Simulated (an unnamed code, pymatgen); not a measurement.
# What does YSI look like in a diffractometer?

Space group R-3m (no. 166), a = 4.4764 Å, c = 33.8419 Å.

| site | atom | x | y | z |
| --- | --- | --- | --- | --- |
| 6c | I | 2/3 | 1/3 | 0.9448 |
| 6c | Y | 0 | 0 | 0.7809 |
| 6c | S | 0 | 0 | 0.8637 |

The structure is made up (other elements in a known structure type) and was relaxed with DFT (r2SCAN) in that symmetry; it need not be stable.

Q: Which lines appear with neutrons of λ = 1.225 Å between 0° and 40°, and how strong are they (lines of intensity 0.1 or more; isotropic B of 0.59 Å² (I), 0.46 Å² (Y) and 0.83 Å² (S))?

```tsv
2θ (°)	d (Å)	I	hkl
6.225	11.2806	54.4	003
12.468	5.6403	16.9	006
18.301	3.8515	0.6	101
18.656	3.7788	51.3	012
18.749	3.7602	2.9	009
20.017	3.5243	4.6	104
20.981	3.3640	93.7	015
23.368	3.0244	25.4	107
24.750	2.8581	28.4	018
25.088	2.8202	21.1	0 0 12
27.802	2.5494	12.7	1 0 10
29.448	2.4099	47.6	0 1 11
31.505	2.2561	1.6	0 0 15
31.764	2.2382	100.0	110
32.400	2.1954	12.1	113
32.928	2.1612	36.2	1 0 13
34.245	2.0804	13.7	116
34.748	2.0512	7.0	0 1 14
36.904	1.9352	0.1	021
37.091	1.9257	13.2	202
37.140	1.9233	4.6	119
37.832	1.8894	1.2	024
38.026	1.8801	9.1	0 0 18
38.379	1.8634	28.5	205
38.523	1.8567	8.3	1 0 16
39.808	1.7991	9.1	027
```

The strongest lines are 110 at 31.76°, 015 at 20.98° and 003 at 6.22°. Calculated with pymatgen: kinematic powder neutron diffraction, constant wavelength, bound coherent scattering lengths of natural elements, Lorentz factor 1/(sin² θ cos θ), nuclear scattering alone. In this Laue class inequivalent planes fall at the same angle; a line is named by one strong member, which may differ between radiations.

Intensity goes as |F|² × multiplicity × Lorentz factor, with F = Σ b exp(−B s²) × Σ exp 2πi(hx + ky + lz) over the elements, s = sin θ/λ (b in fm):

| hkl | s (Å⁻¹) | I: b·T × phase sum | Y: b·T × phase sum | S: b·T × phase sum | abs F | m | L | I |
| --- | --- | --- | --- | --- | --- | --- | --- | --- |
| 110 | 0.223 | 5.13 × (6.00) | 7.57 × (6.00) | 2.73 × (6.00) | 92.6 | 6 | 13.9 | 100.0 |
| 0 0 15 | 0.222 | 5.13 × (2.81) | 7.58 × (-1.34) | 2.73 × (5.76) | 20.0 | 2 | 14.1 | 1.6 |
| 003 | 0.044 | 5.27 × (3.04) | 7.74 × (-3.30) | 2.84 × (-5.05) | 23.9 | 2 | 339.7 | 54.4 |

For 110, |F| is 100 % of what all atoms in phase would give; for 0 0 15 it is 22 %.

Wall times of the underlying runs (YSI), all on 4 threads of Arm Neoverse V1, shared host:

| program | run | level | atoms | k-mesh | cutoff | wall time |
| --- | --- | --- | --- | --- | --- | --- |
| pymatgen | neutron powder pattern | – | – | – | – | 1.5 s |
| unnamed code | cell relaxation | r2SCAN | 6 | 6×6×6 | 500 eV | 2 min |

[Logs are printed without paths, hosts, clocks, repeated set-up lines and the standing remarks that a program may print on its own settings, such as how far it seeks lower states.]

[A formula made up here can match a known compound.]
